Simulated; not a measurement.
# Simulated STM of Pd(110)-(1x3) missing row, part 2 of 2

What would an STM show on Pd(110)-(1x3) missing row at several biases?

Plane-wave DFT, PBEsol, built-in PAW (the session's first sound run).

So far, work function, upper face (eV): step 2 (relaxing the slab) 4.97; step 3 (images and spectra) 4.99.

## (4) Another functional: hamiltonian.xc = "rpbe"

This step: plane-wave DFT, RPBE, built-in PAW; Tersoff-Hamann images, but for the change named below.

The geometry is kept and the functional is RPBE; other changes against the main runs: but for the change named below files.

The input, input.yaml:

```yaml
crystal:
  lattice:
    - [11.67, 0.0, 0.0]
    - [0.0, 2.7506453788, 0.0]
    - [0.0, 0.0, 22.5012907576]
  atoms:
    - { symbol: Pd, position: [1.7e-09, 0.0, 0.377756107] }
    - { symbol: Pd, position: [0.3333333317, 0.0, 0.377756107] }
    - { symbol: Pd, position: [0.6666666667, 0.0, 0.377756107] }
    - { symbol: Pd, position: [0.1666666667, 0.5, 0.4388780535] }
    - { symbol: Pd, position: [0.5000000017, 0.5, 0.4388780535] }
    - { symbol: Pd, position: [0.8333333317, 0.5, 0.4388780535] }
    - { symbol: Pd, position: [0.0001292764, 0.0, 0.4972706933] }
    - { symbol: Pd, position: [0.3332040569, 0.0, 0.4972706933] }
    - { symbol: Pd, position: [0.6666666667, 0.0, 0.5011896944] }
    - { symbol: Pd, position: [0.1666666667, 0.5, 0.5622894356] }
    - { symbol: Pd, position: [0.504248834, 0.5, 0.5604573899] }
    - { symbol: Pd, position: [0.8290844993, 0.5, 0.5604573899] }
    - { symbol: Pd, position: [-0.0039132544, 0.0, 0.614373539] }
    - { symbol: Pd, position: [0.3372465878, 0.0, 0.614373539] }
kpoints:
  mp_grid: { grid: [6, 22, 1] }
hamiltonian:
  xc: rpbe
scf:
  occupations: { method: fermi_dirac, width: 0.05 }
  convergence: { dr2_threshold: 1.0e-09 }
  n_extra_bands: 28
efield:
  axis: 3
  dipole_correction: true
  ramp_position: 0.97
  ramp_width: 0.06
output:
  band_densities: [{ e_range: [-0.7, 0] }, { e_range: [0, 0.7] }]
  write_potential: true
  write_density: true
  volumetric_format: npy
```

On the command line:

```
dft run input.yaml --threads 4 --pin off --max-ram 12288MiB --backend cpu --events-out ev --progress --plain --runs-dir out
```

It took 5.3 min on 4 threads of Arm Neoverse V1, shared host; peak memory 6 GiB.

Numbers from this step:

```yaml
energy_at_zero_smearing: -97722.2404 eV
work_function_upper_face: 4.696 eV
work_function_lower_face: 4.597 eV
dipole_along_the_normal: -0.01750 e·Å
decay_constant_at_minus_0p7_v: 1.240 Å⁻¹
decay_constant_at_plus_0p7_v: 1.038 Å⁻¹
step_between_the_vacuum_levels: 0.09869 eV
```

Tip height over the top atom over a1 and a2. Constant current at the density 1.124e-04 e/Å^3, sample bias -0.7 V.

Ten even steps from '_' (1.96 Å) to '@' (3.30 Å):
```
@@@@@@%%####%%@@@@@@@@@@%%**++--..______::==++##%%@@@@
@@@@%%######%%@@@@@@@@@@%%**++--..______::--++##%%@@@@
@@@@%%######%%@@@@@@@@@@%%**++--..______::--++##%%@@@@
@@@@%%##****##%%@@@@@@@@%%**==--..______::--++##%%@@@@
@@@@%%##****##%%@@@@@@%%%%**==--..____..::--++##%%@@@@
@@@@%%##****##%%@@@@@@%%##**==--..____..::--++##%%@@@@
@@@@%%##****##%%@@@@@@%%##**==--..____..::--++##%%@@@@
@@@@%%##****##%%@@@@@@%%##**==--..____..::--++##%%@@@@
@@@@%%##****##%%@@@@@@%%##**==--..____..::--++**%%@@@@
@@@@%%##****##%%@@@@@@%%##**==--..____..::--++**%%%%@@
@@@@%%##****##%%@@@@@@%%##**==--..____..::--++**%%@@@@
@@@@%%##****##%%@@@@@@%%##**==--..____..::--++##%%@@@@
@@@@%%##****##%%@@@@@@%%##**==--..____..::--++##%%@@@@
@@@@%%##****##%%@@@@@@%%##**==--..____..::--++##%%@@@@
@@@@%%##****##%%@@@@@@%%%%**==--..____..::--++##%%@@@@
@@@@%%##****##%%@@@@@@@@%%**==--..______::--++##%%@@@@
@@@@%%######%%@@@@@@@@@@%%**++--..______::--++##%%@@@@
@@@@%%######%%@@@@@@@@@@%%**++--..______::--++##%%@@@@
@@@@@@%%####%%@@@@@@@@@@%%**++--..______::==++##%%@@@@
@@@@@@%%####%%@@@@@@@@@@%%**++--..______::==++##%%@@@@
```
Columns: a1 from 0 to 0.975; rows upwards: a2 from 0 to 0.95.

The work function comes to 4.70 eV, -0.29 eV from the first level.

## (5) Another functional: hamiltonian.xc = "r2scan"

This step: plane-wave DFT, r2SCAN, built-in PAW; Tersoff-Hamann images, but for the change named below.

The geometry is kept and the functional is r2SCAN; other changes against the main runs: but for the change named below files and cutoff 420 → 500.

Edit input.yaml of step 4 so:

```diff
@@ -23,3 +23,3 @@
 hamiltonian:
-  xc: rpbe
+  xc: r2scan
 scf:
```

It took 15 min on 4 threads; peak memory 8.7 GiB; 61 min of CPU time.

Numbers from this step:

| Property | Result |
| --- | --- |
| energy at zero smearing | -97792.9627 eV |
| work function, upper face | 4.873 eV |
| work function, lower face | 4.772 eV |
| dipole along the normal | -0.01794 e·Å |
| decay constant at -0.7 V | 1.293 Å⁻¹ |
| decay constant at +0.7 V | 1.111 Å⁻¹ |
| step between the vacuum levels | 0.1011 eV |

Tip height over the top atom over a1 and a2. Constant current at the density 8.516e-05 e/Å^3, sample bias -0.7 V.

Values in Å, 12 rows by 16 columns, each cell a mean:
```
3.27 3.16 2.99 3.01 3.18 3.27 3.23 3.04 2.71 2.34 2.10 2.12 2.39 2.76 3.07 3.24
3.26 3.15 2.98 3.00 3.17 3.26 3.22 3.03 2.70 2.34 2.11 2.13 2.39 2.75 3.06 3.23
3.24 3.13 2.96 2.98 3.15 3.24 3.20 3.02 2.69 2.35 2.12 2.14 2.39 2.74 3.04 3.21
3.22 3.11 2.94 2.96 3.13 3.22 3.18 3.00 2.68 2.35 2.13 2.16 2.40 2.72 3.02 3.19
3.20 3.09 2.92 2.94 3.11 3.20 3.16 2.98 2.67 2.36 2.14 2.17 2.40 2.71 3.00 3.18
3.19 3.08 2.91 2.93 3.10 3.20 3.15 2.97 2.66 2.36 2.15 2.17 2.40 2.71 2.99 3.17
3.20 3.08 2.91 2.93 3.10 3.20 3.16 2.97 2.66 2.36 2.15 2.17 2.40 2.71 3.00 3.17
3.21 3.10 2.93 2.95 3.12 3.21 3.17 2.99 2.67 2.35 2.14 2.16 2.40 2.72 3.01 3.18
3.23 3.12 2.95 2.97 3.14 3.23 3.19 3.01 2.68 2.35 2.13 2.15 2.40 2.73 3.03 3.20
3.25 3.14 2.97 2.99 3.16 3.25 3.21 3.02 2.70 2.35 2.11 2.14 2.39 2.74 3.05 3.22
3.27 3.15 2.98 3.00 3.17 3.27 3.22 3.04 2.71 2.34 2.10 2.12 2.39 2.76 3.06 3.24
3.27 3.16 2.99 3.01 3.18 3.27 3.23 3.05 2.71 2.34 2.09 2.12 2.39 2.76 3.07 3.24
```
Columns: a1 from 0 to 0.967; rows upwards: a2 from 0 to 0.958.

The work function comes to 4.87 eV, -0.11 eV from the first level.

## (6) A changed input

This step: plane-wave DFT, PBEsol, built-in PAW; Tersoff-Hamann images.

A run with a changed input: it repeats the earlier run that gave the images with kpoints.mp_grid.grid from [6, 22, 1] to [2, 6, 1]; its output block differs too.

Edit input.yaml of step 5 so:

```diff
@@ -21,5 +21,5 @@
 kpoints:
-  mp_grid: { grid: [6, 22, 1] }
+  mp_grid: { grid: [2, 6, 1] }
 hamiltonian:
-  xc: r2scan
+  xc: pbesol
 scf:
```

Run time: 42 s. Hardware: 4 threads; peak memory 2.5 GiB; 2.7 min of CPU time.

```
                                    quantity  this run  earlier run  difference
              work function, upper face (eV)     4.979        4.987     -0.0078
              work function, lower face (eV)     4.859        4.885      -0.026
               dipole along the normal (e·Å)  -0.02129     -0.01808     -0.0032
              decay constant at -0.7 V (Å⁻¹)     1.280        1.280     -2.6e-4
corrugation at -0.7 V, setpoint from 3 Å (Å)     1.376        1.353       0.023
              decay constant at +0.7 V (Å⁻¹)     1.093        1.090      0.0036
```

What moves beyond 0.01 in its unit (for the dipole 0.5 % and 5e-5 e·Å, for corrugations under 0.1 Å a tenth of their size): dipole along the normal (-0.00321 e·Å), work function, lower face (-0.0259 eV) and corrugation at -0.7 V, setpoint from 3 Å (+0.0227 Å).

The change shows in the results, which are not taken further.

## (7) Varying the input

An input spoilt on purpose, to show how the run answers: it repeats the earlier run that gave the images with efield.amplitude to 3.0, and scf.max_iter set to 75; its output block differs too.

Edit input.yaml of step 6 so:

```diff
@@ -21,3 +21,3 @@
 kpoints:
-  mp_grid: { grid: [2, 6, 1] }
+  mp_grid: { grid: [6, 22, 1] }
 hamiltonian:
@@ -28,2 +28,3 @@
   n_extra_bands: 28
+  max_iter: 75
 efield:
@@ -33,2 +34,3 @@
   ramp_width: 0.06
+  amplitude: 3.0
 output:
```

It took 6.8 min on 4 threads; peak memory 6 GiB.

```
                                    quantity  this run  earlier run  difference
               dipole along the normal (e·Å)     4.305     -0.01808         4.3
              decay constant at -0.7 V (Å⁻¹)     2.132        1.280        0.85
corrugation at -0.7 V, setpoint from 3 Å (Å)     1.161        1.353       -0.19
              decay constant at +0.7 V (Å⁻¹)     2.016        1.090        0.93
```

The applied field differs between the two, so the dipoles differ in any case.

Besides the dipole, what moves beyond 0.01 in its unit (for the dipole 0.5 % and 5e-5 e·Å, for corrugations under 0.1 Å a tenth of their size): decay constant at +0.7 V (+0.926 Å⁻¹), decay constant at -0.7 V (+0.851 Å⁻¹) and corrugation at -0.7 V, setpoint from 3 Å (-0.192 Å).

In so strong a field the program warns of density in the ramp of the sawtooth; these numbers are not the system's.

## (8) Outcome

```yaml
work_function: 4.99 eV
filled_states_sample_bias_minus_0p2_v_setpoint_the_mean_density_at_3_a: corrugation 1.6 Å, highest over Pd
filled_states_sample_bias_minus_0p2_v_setpoint_the_mean_density_at_5_a: corrugation 1.2 Å, highest over Pd
filled_states_sample_bias_minus_0p7_v_setpoint_the_mean_density_at_3_a: corrugation 1.4 Å, highest over Pd
filled_states_sample_bias_minus_0p7_v_setpoint_the_mean_density_at_5_a: corrugation 0.87 Å, highest over Pd
filled_states_sample_bias_minus_1p5_v_setpoint_the_mean_density_at_3_a: corrugation 1.4 Å, highest over Pd
filled_states_sample_bias_minus_1p5_v_setpoint_the_mean_density_at_5_a: corrugation 0.92 Å, highest over Pd
empty_states_sample_bias_plus_0p2_v_setpoint_the_mean_density_at_3_a: corrugation 1.7 Å, highest over Pd
empty_states_sample_bias_plus_0p2_v_setpoint_the_mean_density_at_5_a: corrugation 1.3 Å, highest over Pd
empty_states_sample_bias_plus_0p7_v_setpoint_the_mean_density_at_5_a: corrugation 1.4 Å, highest 0.9 Å off the nearest upper atom (Pd)
empty_states_sample_bias_plus_1p5_v_setpoint_the_mean_density_at_3_a: corrugation 1.6 Å, highest over Pd
empty_states_sample_bias_plus_1p5_v_setpoint_the_mean_density_at_5_a: corrugation 0.95 Å, highest over Pd
```

In words: The bright spots lie over Pd in the filled states and over Pd or, by bias and height, over a point to the side of Pd in the empty states, with corrugations from 0.87 to 1.7 Å. Between 3 and 5 Å the density falls as exp(−2κz) with κ from 1.08 to 1.33 Å⁻¹, so the current drops by a factor of 8.6 to 14 per ångström. The Tersoff-Hamann model takes an s-wave tip and leaves out forces between tip and sample. The in-plane cell was held at the value typed in, not relaxed. Spin-orbit coupling is left out, which matters for the bands of elements this heavy.

[Logs are printed without paths, hosts, clocks, repeated set-up lines and the standing remarks that a program may print on its own settings, such as how far it seeks lower states.]

[Hosts, paths, dates, database ids (printed as entryN), source tags and the programs' standing remarks are cut or masked in the printed files.]
